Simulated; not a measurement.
# SnPt (model cell, started as wurtzite): modes against epitaxial strain

How do the modes of SnPt (model cell, started as wurtzite) change when it is clamped to substrates of other lattice constants?

Calculated with an electronic-structure code; DFT PBEsol, scalar-relativistic, plane waves, PAW.

This is a report of a sequence of runs, with most program output left out.

The structure was built from a prototype and need not be the compound's stable phase.

## 1. Set-up

It takes space group P6_3mc (No. 186, hexagonal). Conventional cell: a = 4.336 Å, b = 4.336 Å, c = 7.081 Å, α = 90.00°, β = 90.00°, γ = 120.00°. Nearest to Pt lie 4 Sn at 2.66 Å. Nearest to Sn lie 4 Pt at 2.66 Å. Farther neighbours are not listed.

## 2. Bringing the structure to rest

Harmonic phonons are second derivatives at a point where the forces vanish, and they are wanted at zero stress, so atoms and cell are relaxed first.

input.yaml reads:

```yaml
crystal:
  lattice:
    - [4.33641, 0.0, 0.0]
    - [-2.16821, 3.75544, 0.0]
    - [0.0, 0.0, 7.08136]
  atoms:
    - { symbol: Pt, position: [0.333333, 0.666667, 0.0] }
    - { symbol: Pt, position: [0.666667, 0.333333, 0.5] }
    - { symbol: Sn, position: [0.333333, 0.666667, 0.375] }
    - { symbol: Sn, position: [0.666667, 0.333333, 0.875] }
kpoints:
  mp_grid: { grid: [12, 12, 6] }
hamiltonian:
  xc: pbesol
scf:
  occupations: { method: gaussian, width: 0.1 }
output:
  forces: true
  stress: true
  eigenvalues: true
relax:
  adjacent_minimum: "off"
  f_tol: 0.005
  max_steps: 80
  cell: { stress_tol: 0.05 }
```

On the command line:

```
$ dft run input.yaml --threads 8 --pin off --max-ram 14336MiB --backend cpu --events-out ev --progress --plain --runs-dir out
```

It took 85 s on 8 threads of Arm Neoverse N1, shared host; peak memory 0.67 GiB.

Relaxation path:

| step | energy less that of the first step (eV) | largest force component (eV/Å) | pressure (GPa) | volume (Å³) |
| --- | --- | --- | --- | --- |
| 1 | 0.0000 | 0.0479 | -6.07 | 115.32 |
| 2 | -0.0931 | 0.0763 | 6.05 | 99.88 |
| 3 | -0.1951 | 0.0083 | -0.91 | 107.02 |
| 4 | -0.1990 | 0.0072 | -0.04 | 105.94 |
| 5 | -0.1997 | 0.0042 | 0.00 | 105.84 |
| 6 | -0.1998 | 0.0006 | 0.00 | 105.81 |
| 7* | -0.1963 | 0.0009 | 0.01 | 105.81 |

Relaxation steps marked * repeat the geometry before them on a plane-wave basis chosen anew for their cell, so energy and pressure can jump there.

The run keeps the 12 symmetry operations that it works with, so distortions that break them were not tested.

| conventional cell, symmetrised | before | after | change |
| --- | --- | --- | --- |
| a (Å) | 4.336 | 4.179 | -3.6 % |
| b (Å) | 4.336 | 4.179 | -3.6 % |
| c (Å) | 7.081 | 6.996 | -1.2 % |
| volume (Å³/atom) | 28.83 | 26.45 | -8.2 % |

The atoms that moved most (Å, as changes of fractional coordinates times the final cell):

| atom | dx | dy | dz | length |
| --- | --- | --- | --- | --- |
| Sn4 | 0.000 | 0.000 | -0.017 | 0.017 |
| Pt1 | 0.000 | 0.000 | 0.017 | 0.017 |
| Pt2 | 0.000 | 0.000 | 0.017 | 0.017 |
| Sn3 | 0.000 | 0.000 | -0.017 | 0.017 |

The relaxed structure:

```xyz
4
Lattice="4.1790 0.0000 0.0000 -2.0895 3.6191 0.0000 0.0000 0.0000 6.9964" Properties=species:S:1:pos:R:3 pbc="T T T"
Pt    0.0000    2.4127    0.0173
Pt    2.0895    1.2064    3.5155
Sn    0.0000    2.4127    2.6064
Sn    2.0895    1.2064    6.1046
```

This step gave:

```yaml
pressure: 0.008510 GPa
volume_per_atom: 26.45 Å³
gap_on_the_k_mesh: 0 eV
```

In this step the volume went from 28.83 to 26.45 Å³/atom.

## 3. Relaxation

The relaxation is repeated from its end on the same settings, as a check that it has come to rest.

input.yaml, the sections that differ from step 2:

```yaml
crystal:
  lattice:
    - [4.1789680188, 2.7819e-06, 0.0]
    - [-2.0894864186, 3.6190910749, 0.0]
    - [0.0, 0.0, 6.9964485742]
  atoms:
    - { symbol: Pt, position: [0.3333333333, 0.6666666667, 0.0024740384] }
    - { symbol: Pt, position: [0.6666666667, 0.3333333333, 0.5024740384] }
    - { symbol: Sn, position: [0.3333333333, 0.6666666667, 0.3725259616] }
    - { symbol: Sn, position: [0.6666666667, 0.3333333333, 0.8725259616] }
output:
  forces: true
  stress: true
  eigenvalues: true
  write_density: true
  write_potential: true
  elf: true
  volumetric_format: npy
# kpoints, hamiltonian, scf, relax: as in step 2
```

It took 25 s on 8 threads; peak memory 0.66 GiB; 2.1 min of CPU time.

Little changed from the start: no atom moved by 0.005 Å and no cell edge by 0.1 %.

This step gave:

```
pressure : 0.008511 GPa
```

In this step the volume went from 26.45 to 26.45 Å³/atom.

## 4. Tight relaxation

Phonons need a cell at rest on their own settings, so the relaxation is repeated with tight tolerances on forces and stress, using the mesh and the filling of the phonon run that follows.

input.yaml, the sections that differ from step 3:

```yaml
scf:
  occupations: { method: methfessel_paxton, width: 0.15 }
output:
  forces: true
  stress: true
  eigenvalues: true
relax:
  adjacent_minimum: "off"
  f_tol: 0.001
  max_steps: 60
  cell: { stress_tol: 0.01 }
# crystal, kpoints, hamiltonian: as in step 3
```

The job ended after 56 s (8 threads; peak memory 0.66 GiB).

The steps of the relaxation:

| step | energy less that of the first step (eV) | largest force component (eV/Å) | pressure (GPa) | volume (Å³) |
| --- | --- | --- | --- | --- |
| 1 | 0.0000 | 0.0003 | 0.01 | 105.81 |
| 2 | 0.0000 | 0.0015 | -0.01 | 105.83 |
| 3 | 0.0000 | 0.0010 | -0.01 | 105.82 |
| 4 | 0.0000 | 0.0002 | 0.00 | 105.81 |
| 5* | 0.0000 | 0.0002 | 0.00 | 105.81 |

Relaxation steps marked * repeat the geometry before them on a plane-wave basis chosen anew for their cell, so energy and pressure can jump there.

Forces are held to the 12 operations that the run works with; a distortion that breaks them can't arise in this run.

| conventional cell, symmetrised | before | after | change |
| --- | --- | --- | --- |
| a (Å) | 4.179 | 4.176 | -0.1 % |
| b (Å) | 4.179 | 4.176 | -0.1 % |
| c (Å) | 6.996 | 7.006 | +0.1 % |
| volume (Å³/atom) | 26.45 | 26.45 | -0.0 % |

The relaxed structure:

```xyz
4
Lattice="4.1759 0.0000 0.0000 -2.0879 3.6164 0.0000 0.0000 0.0000 7.0065" Properties=species:S:1:pos:R:3 pbc="T T T"
Pt    0.0000    2.4109    0.0190
Pt    2.0879    1.2055    3.5223
Sn    0.0000    2.4109    2.6084
Sn    2.0879    1.2055    6.1116
```

This step gave:

- pressure: -7.82e-4 GPa

The largest force component left is 0.17 meV/Å and the pressure is -0.001 GPa, within the tolerances set. The cell now holds 26.45 Å³/atom.

## 5. Modes under strain, biaxial strain 0 %

The zone-centre modes at this strain show which mode softens. No field response is asked, since the mesh shows no gap.

input.yaml, the sections that differ from step 4:

```yaml
crystal:
  lattice:
    - [4.1758797051, 2.7798e-06, 0.0]
    - [-2.0879422599, 3.6164165178, 0.0]
    - [0.0, 0.0, 7.0064632672]
  atoms:
    - { symbol: Pt, position: [0.3333333333, 0.6666666667, 0.0027153186] }
    - { symbol: Pt, position: [0.6666666667, 0.3333333333, 0.5027153186] }
    - { symbol: Sn, position: [0.3333333333, 0.6666666667, 0.3722846814] }
    - { symbol: Sn, position: [0.6666666667, 0.3333333333, 0.8722846814] }
output:
  eigenvalues: true
phonons:
  method: dfpt
# kpoints, hamiltonian, scf: as in step 4
# relax: removed
```

Wall time 3.8 min (8 threads); peak memory 3 GiB; 18 min of CPU time.

This step gave:

```
sum-rule residual before enforcement                    : 3.60e-5 eV/Å²
point group                                             : 6mm
highest optical mode at the zone centre (no LO-TO term) : 188.4 cm⁻¹
lowest optical zone-centre mode                         : -14.91 cm⁻¹
```

Patterns of degenerate modes are one choice out of their space. The modes at Γ (shares of kinetic energy by element, %) (negative means imaginary):

| mode | frequency (cm⁻¹) | symmetry | Pt % | Sn % |
| --- | --- | --- | --- | --- |
| 1 | -14.9 | E2 | 60 | 40 |
| 2 | -14.9 | E2 | 60 | 40 |
| 3 | 0.0 | acoustic | 62 | 38 |
| 4 | 0.0 | acoustic | 62 | 38 |
| 5 | 0.0 | acoustic | 62 | 38 |
| 6 | 105.3 | B1 | 75 | 25 |
| 7 | 166.3 | B1 | 25 | 75 |
| 8 | 182.7 | E2 | 40 | 60 |
| 9 | 182.7 | E2 | 40 | 60 |
| 10 | 184.0 | E1 | 38 | 62 |
| 11 | 184.0 | E1 | 38 | 62 |
| 12 | 188.4 | A1 | 38 | 62 |

Displacements in mode 2 (-14.9 cm⁻¹), the largest set to 1:
```
Pt1 -0.81 -0.95  0.00
Pt2  0.81  0.95  0.00
Sn3  0.86  1.00  0.00
Sn4 -0.86 -1.00  0.00
```

Displacements in mode 12 (188.4 cm⁻¹), the largest set to 1:
```
Pt1  0.00  0.00 -0.61
Pt2  0.00  0.00 -0.61
Sn3  0.00  0.00  1.00
Sn4  0.00  0.00  1.00
```

At this strain the lowest optical mode is imaginary, 14.9i cm⁻¹, so the energy falls along it, and the highest optical one lies at 188 cm⁻¹.

## 6. Relaxing under biaxial strain, biaxial strain -4 %

The plane of a and b is compressed by 4 % and clamped, as on a substrate, and the third edge and the atoms relax.

Edit input.yaml of step 5 so:

```diff
@@ -2,4 +2,4 @@
   lattice:
-    - [4.1758797051, 2.7798e-06, 0.0]
-    - [-2.0879422599, 3.6164165178, 0.0]
+    - [4.0088445169, 2.6687e-06, 0.0]
+    - [-2.0044245695, 3.4717598571, 0.0]
     - [0.0, 0.0, 7.0064632672]
@@ -17,4 +17,13 @@
 output:
+  forces: true
+  stress: true
   eigenvalues: true
-phonons:
-  method: dfpt
+  write_density: true
+  write_potential: true
+  elf: true
+  volumetric_format: npy
+relax:
+  adjacent_minimum: "off"
+  f_tol: 0.001
+  max_steps: 60
+  cell: { stress_tol: 0.02, fix: [a, b, gamma] }
```

Run time: 84 s. Hardware: 8 threads; peak memory 0.68 GiB; 7.9 min of CPU time.

Relaxation path:

| step | energy less that of the first step (eV) | largest force component (eV/Å) | pressure (GPa) | volume (Å³) |
| --- | --- | --- | --- | --- |
| 1 | 0.0000 | 0.9006 | 9.06 | 97.51 |
| 2 | -0.2533 | 0.0108 | 1.98 | 102.26 |
| 3 | -0.2647 | 0.0655 | -3.17 | 106.95 |
| 4 | -0.2853 | 0.0082 | -1.15 | 105.00 |
| 5 | -0.2854 | 0.0040 | -1.06 | 104.90 |
| 6 | -0.2854 | 0.0000 | -1.06 | 104.90 |
| 7* | -0.2894 | 0.0010 | -1.06 | 104.90 |
| 8 | -0.2894 | 0.0000 | -1.08 | 104.92 |
| 9* | -0.2894 | 0.0000 | -1.08 | 104.92 |

Relaxation steps marked * repeat the geometry before them on a plane-wave basis chosen anew for their cell, so energy and pressure can jump there.

The run keeps the 12 symmetry operations that it works with, so distortions that break them were not tested.

| conventional cell, symmetrised | before | after | change |
| --- | --- | --- | --- |
| a (Å) | 4.009 | 4.009 | +0.0 % |
| b (Å) | 4.009 | 4.009 | +0.0 % |
| c (Å) | 7.006 | 7.538 | +7.6 % |
| volume (Å³/atom) | 24.38 | 26.23 | +7.6 % |

The atoms that moved most (Å, as changes of fractional coordinates times the final cell):

| atom | dx | dy | dz | length |
| --- | --- | --- | --- | --- |
| Pt1 | 0.000 | 0.000 | 0.091 | 0.091 |
| Sn4 | 0.000 | 0.000 | -0.091 | 0.091 |
| Sn3 | 0.000 | 0.000 | -0.091 | 0.091 |
| Pt2 | 0.000 | 0.000 | 0.091 | 0.091 |

The relaxed structure:

```xyz
4
Lattice="4.0088 0.0000 0.0000 -2.0044 3.4718 0.0000 0.0000 0.0000 7.5384" Properties=species:S:1:pos:R:3 pbc="T T T"
Pt    0.0000    2.3145    0.1119
Pt    2.0044    1.1573    3.8811
Sn    0.0000    2.3145    2.7150
Sn    2.0044    1.1573    6.4842
```

This step gave:

```yaml
volume_per_atom: 26.23 Å³
mean_stress_in_the_plane_compression_positive: -1.623 GPa
stress_along_the_normal: 0.001 GPa
third_cell_edge: 7.538 Å
```

Valence density in the ac plane at fractional y = 0.333, with atoms of Pt and Sn within 0.2 Å of it. It is the smooth field of the valence electrons, not physical close to the nuclei.

Ten steps, logarithmic in the rise over the least value, from '_' (0 e/Å³) to '@' (13 e/Å³), each cell a mean:
```
::::::::::::::--==++==--::::
::::::::::::--++##%%##**--::
..........::==**@@@@@@##==::
....__....::==**@@@@@@##==::
..______....--++##%%##**--::
__________..::--==++++==::..
____________..::------::....
____________..::------::....
__________..::--++++++==::..
..______....--++##%%##**==::
....____..::++##%%@@@@%%++--
::........::++##@@@@@@%%++--
::......::::==**%%@@%%##++--
::......::::--++**####++--::
::::::::::::::----====--::::
....::::........::::::......
..............____________..
__......____________________
____________________________
____..______________________
__........__________________
............______________..
..::::::::..................
::::::::::::....::::::::....
```
Columns run along a (4.0 Å), rows up along c (7.5 Å). Atoms in or near the plane, at fractional coordinates: Pt at (0.67, 0.51), Sn at (0.67, 0.86).

ELF in the ac plane at fractional y = 0.333, with atoms of Pt and Sn within 0.2 Å of it. It is the smooth field of the valence electrons, not physical close to the nuclei.

Ten even steps from '0' (0.00) to '9' (0.69), each cell a mean:
```
54445544433445
55445543111344
54445442000144
44334442000144
43223443101344
32113444433444
21012455555554
21012345555554
21112344565543
32113346888754
33223458999964
43334468999965
54445557999865
54445555787655
44444554444455
44444444333444
44444433333334
44444322111123
34443211000112
33333211000012
33333221101112
33333322222223
43334443333334
44444444444444
```
Columns run along a (4.0 Å), rows up along c (7.5 Å). Atoms in or near the plane, at fractional coordinates: Pt at (0.67, 0.51), Sn at (0.67, 0.86).

Electrostatic potential energy in the ac plane at fractional y = 0.333, with atoms of Pt and Sn within 0.2 Å of it. With pseudopotentials it is smooth inside the atoms' cores, unlike the true potential.

Ten even steps from '_' (-54 eV) to '@' (16 eV), each cell a mean:
```
@@@@@@@@@@@@%%##******##%%%%
@@@@@@@@@@%%##**%%@@%%####%%
@@@@@@@@@@%%**##@@@@@@@@**##
@@@@@@@@@@%%**##@@@@@@@@**##
@@@@@@@@@@%%##**%%@@@@####%%
@@@@@@@@@@@@%%##**##**##%%@@
@@@@@@@@@@@@@@%%%%####%%@@@@
@@@@@@@@@@@@@@@@%%%%%%%%@@@@
@@@@@@@@@@@@@@%%**++**##%%@@
@@@@@@@@@@@@%%++::....--##@@
@@@@@@@@@@@@**::______..++%%
@@@@@@@@@@%%**..________==%%
@@@@@@@@@@@@##--______..**%%
@@@@%%%%@@@@%%**--::--++%%@@
@@%%%%%%@@@@@@%%######%%@@@@
@@%%%%%%@@@@@@@@@@@@@@@@@@@@
@@@@%%%%@@@@@@@@@@@@@@@@@@@@
@@@@@@@@@@@@@@@@@@@@@@@@@@@@
@@@@@@@@@@@@@@@@@@@@@@@@@@@@
@@@@@@@@@@@@@@@@@@@@@@@@@@@@
@@@@@@@@@@@@@@@@@@@@@@@@@@@@
@@@@@@@@@@@@@@@@@@@@@@@@@@@@
@@@@@@@@@@@@@@@@@@@@@@@@@@@@
@@@@%%@@@@@@@@%%%%%%%%%%@@@@
```
Columns run along a (4.0 Å; values clipped at the 3rd and 97th percentile), rows up along c (7.5 Å). Atoms in or near the plane, at fractional coordinates: Pt at (0.67, 0.51), Sn at (0.67, 0.86).

The clamped plane carries a mean stress of -1.62 GPa, while the normal stress is relaxed to 0.00 GPa.

## 7. Modes under strain, biaxial strain -4 %

input.yaml, the sections that differ from step 6:

```yaml
crystal:
  lattice:
    - [4.0088445169, 2.6686e-06, 0.0]
    - [-2.0044245696, 3.4717598571, 0.0]
    - [0.0, 0.0, 7.5384301161]
  atoms:
    - { symbol: Pt, position: [0.3333333333, 0.6666666667, 0.0148418482] }
    - { symbol: Pt, position: [0.6666666667, 0.3333333333, 0.5148418482] }
    - { symbol: Sn, position: [0.3333333333, 0.6666666667, 0.3601581518] }
    - { symbol: Sn, position: [0.6666666667, 0.3333333333, 0.8601581518] }
output:
  eigenvalues: true
phonons:
  method: dfpt
# kpoints, hamiltonian, scf: as in step 6
# relax: removed
```

Wall time 3.4 min (8 threads); peak memory 3 GiB; 18 min of CPU time.

Patterns of degenerate modes are one choice out of their space. The modes at Γ (shares of kinetic energy by element, %) (negative means imaginary):

| mode | frequency (cm⁻¹) | symmetry | Pt % | Sn % |
| --- | --- | --- | --- | --- |
| 1 | -11.3 | E2 | 59 | 41 |
| 2 | -11.3 | E2 | 59 | 41 |
| 3 | 0.0 | acoustic | 62 | 38 |
| 4 | 0.0 | acoustic | 62 | 38 |
| 5 | 0.0 | acoustic | 62 | 38 |
| 6 | 128.1 | B1 | 94 | 6 |
| 7 | 168.0 | E1 | 38 | 62 |
| 8 | 168.0 | E1 | 38 | 62 |
| 9 | 168.2 | E2 | 41 | 59 |
| 10 | 168.2 | E2 | 41 | 59 |
| 11 | 171.0 | B1 | 6 | 94 |
| 12 | 201.6 | A1 | 38 | 62 |

Displacements in mode 6 (128.1 cm⁻¹), the largest set to 1:
```
Pt1  0.00  0.00  1.00
Pt2  0.00  0.00 -1.00
Sn3  0.00  0.00  0.33
Sn4  0.00  0.00 -0.33
```

Displacements in mode 8 (168.0 cm⁻¹), the largest set to 1:
```
Pt1 -0.61  0.00  0.00
Pt2 -0.61  0.00  0.00
Sn3  1.00  0.00  0.00
Sn4  1.00  0.00  0.00
```

At this strain the lowest optical mode is imaginary, 11.3i cm⁻¹, so the energy falls along it, and the highest optical one lies at 202 cm⁻¹.

For the lowest optical zone-centre mode, step 5 gave -14.9 cm⁻¹; this run, with biaxial strain -4 %, gives -11.3 cm⁻¹.

## 8. Relaxing under biaxial strain, biaxial strain -2 %

The plane of a and b is compressed by 2 % and clamped, as on a substrate, and the third edge and the atoms relax.

input.yaml reads:

```yaml
crystal:
  lattice:
    - [4.092362111, 2.7242e-06, 0.0]
    - [-2.0461834147, 3.5440881874, 0.0]
    - [0.0, 0.0, 7.0064632672]
  atoms:
    - { symbol: Pt, position: [0.3333333333, 0.6666666667, 0.0027153186] }
    - { symbol: Pt, position: [0.6666666667, 0.3333333333, 0.5027153186] }
    - { symbol: Sn, position: [0.3333333333, 0.6666666667, 0.3722846814] }
    - { symbol: Sn, position: [0.6666666667, 0.3333333333, 0.8722846814] }
kpoints:
  mp_grid: { grid: [12, 12, 6] }
hamiltonian:
  xc: pbesol
scf:
  occupations: { method: methfessel_paxton, width: 0.15 }
output:
  forces: true
  stress: true
  eigenvalues: true
relax:
  adjacent_minimum: "off"
  f_tol: 0.001
  max_steps: 60
  cell: { stress_tol: 0.02, fix: [a, b, gamma] }
```

It took 52 s on 8 threads; peak memory 0.68 GiB; 4.7 min of CPU time.

Relaxation path:

| step | energy less that of the first step (eV) | largest force component (eV/Å) | pressure (GPa) | volume (Å³) |
| --- | --- | --- | --- | --- |
| 1 | 0.0000 | 0.3890 | 3.98 | 101.62 |
| 2 | -0.0524 | 0.0577 | 0.09 | 105.03 |
| 3 | -0.0527 | 0.0170 | 0.15 | 105.00 |
| 4 | -0.0528 | 0.0148 | 0.25 | 104.90 |
| 5 | -0.0528 | 0.0000 | 0.23 | 104.91 |
| 6* | -0.0543 | 0.0001 | 0.22 | 104.91 |

Relaxation steps marked * repeat the geometry before them on a plane-wave basis chosen anew for their cell, so energy and pressure can jump there.

Forces are held to the 12 operations that the run works with; a distortion that breaks them can't arise in this run.

| conventional cell, symmetrised | before | after | change |
| --- | --- | --- | --- |
| a (Å) | 4.092 | 4.092 | -0.0 % |
| b (Å) | 4.092 | 4.092 | -0.0 % |
| c (Å) | 7.006 | 7.234 | +3.2 % |
| volume (Å³/atom) | 25.40 | 26.23 | +3.2 % |

The atoms that moved most (Å, as changes of fractional coordinates times the final cell):

| atom | dx | dy | dz | length |
| --- | --- | --- | --- | --- |
| Sn3 | 0.000 | 0.000 | -0.041 | 0.041 |
| Pt2 | 0.000 | 0.000 | 0.041 | 0.041 |
| Pt1 | 0.000 | 0.000 | 0.041 | 0.041 |
| Sn4 | 0.000 | 0.000 | -0.041 | 0.041 |

The relaxed structure:

```cif
data_structure
_symmetry_space_group_name_H-M 'P 1'
_symmetry_Int_Tables_number 1
_cell_length_a 4.0924
_cell_length_b 4.0924
_cell_length_c 7.2335
_cell_angle_alpha 90.000
_cell_angle_beta 90.000
_cell_angle_gamma 120.000
_cell_volume 104.91
loop_
_atom_site_label
_atom_site_type_symbol
_atom_site_fract_x
_atom_site_fract_y
_atom_site_fract_z
_atom_site_occupancy
Pt1 Pt 0.33333 0.66667 0.00844 1
Pt2 Pt 0.66667 0.33333 0.50844 1
Sn3 Sn 0.33333 0.66667 0.36656 1
Sn4 Sn 0.66667 0.33333 0.86656 1
```

The clamped plane carries a mean stress of 0.33 GPa, while the normal stress is relaxed to -0.01 GPa.

## 9. Modes under strain, biaxial strain -2 %

input.yaml, the sections that differ from step 8:

```yaml
crystal:
  lattice:
    - [4.0923621109, 2.7242e-06, 0.0]
    - [-2.0461834147, 3.5440881875, 0.0]
    - [0.0, 0.0, 7.2335126756]
  atoms:
    - { symbol: Pt, position: [0.3333333333, 0.6666666667, 0.0084414689] }
    - { symbol: Pt, position: [0.6666666667, 0.3333333333, 0.5084414689] }
    - { symbol: Sn, position: [0.3333333333, 0.6666666667, 0.3665585311] }
    - { symbol: Sn, position: [0.6666666667, 0.3333333333, 0.8665585311] }
output:
  eigenvalues: true
phonons:
  method: dfpt
# kpoints, hamiltonian, scf: as in step 8
# relax: removed
```

The job ended after 3.2 min (8 threads; peak memory 3 GiB; 17 min of CPU time).

At this strain the lowest optical mode is imaginary, 17.9i cm⁻¹, so the energy falls along it, and the highest optical one lies at 193 cm⁻¹.

(Part 1 of 2 ends here.)

[Logs are printed without paths, hosts, clocks, repeated set-up lines and the standing remarks that a program may print on its own settings, such as how far it seeks lower states.]

[Hosts, paths, dates, database ids (printed as entryN), source tags and the programs' standing remarks are cut or masked in the printed files.]
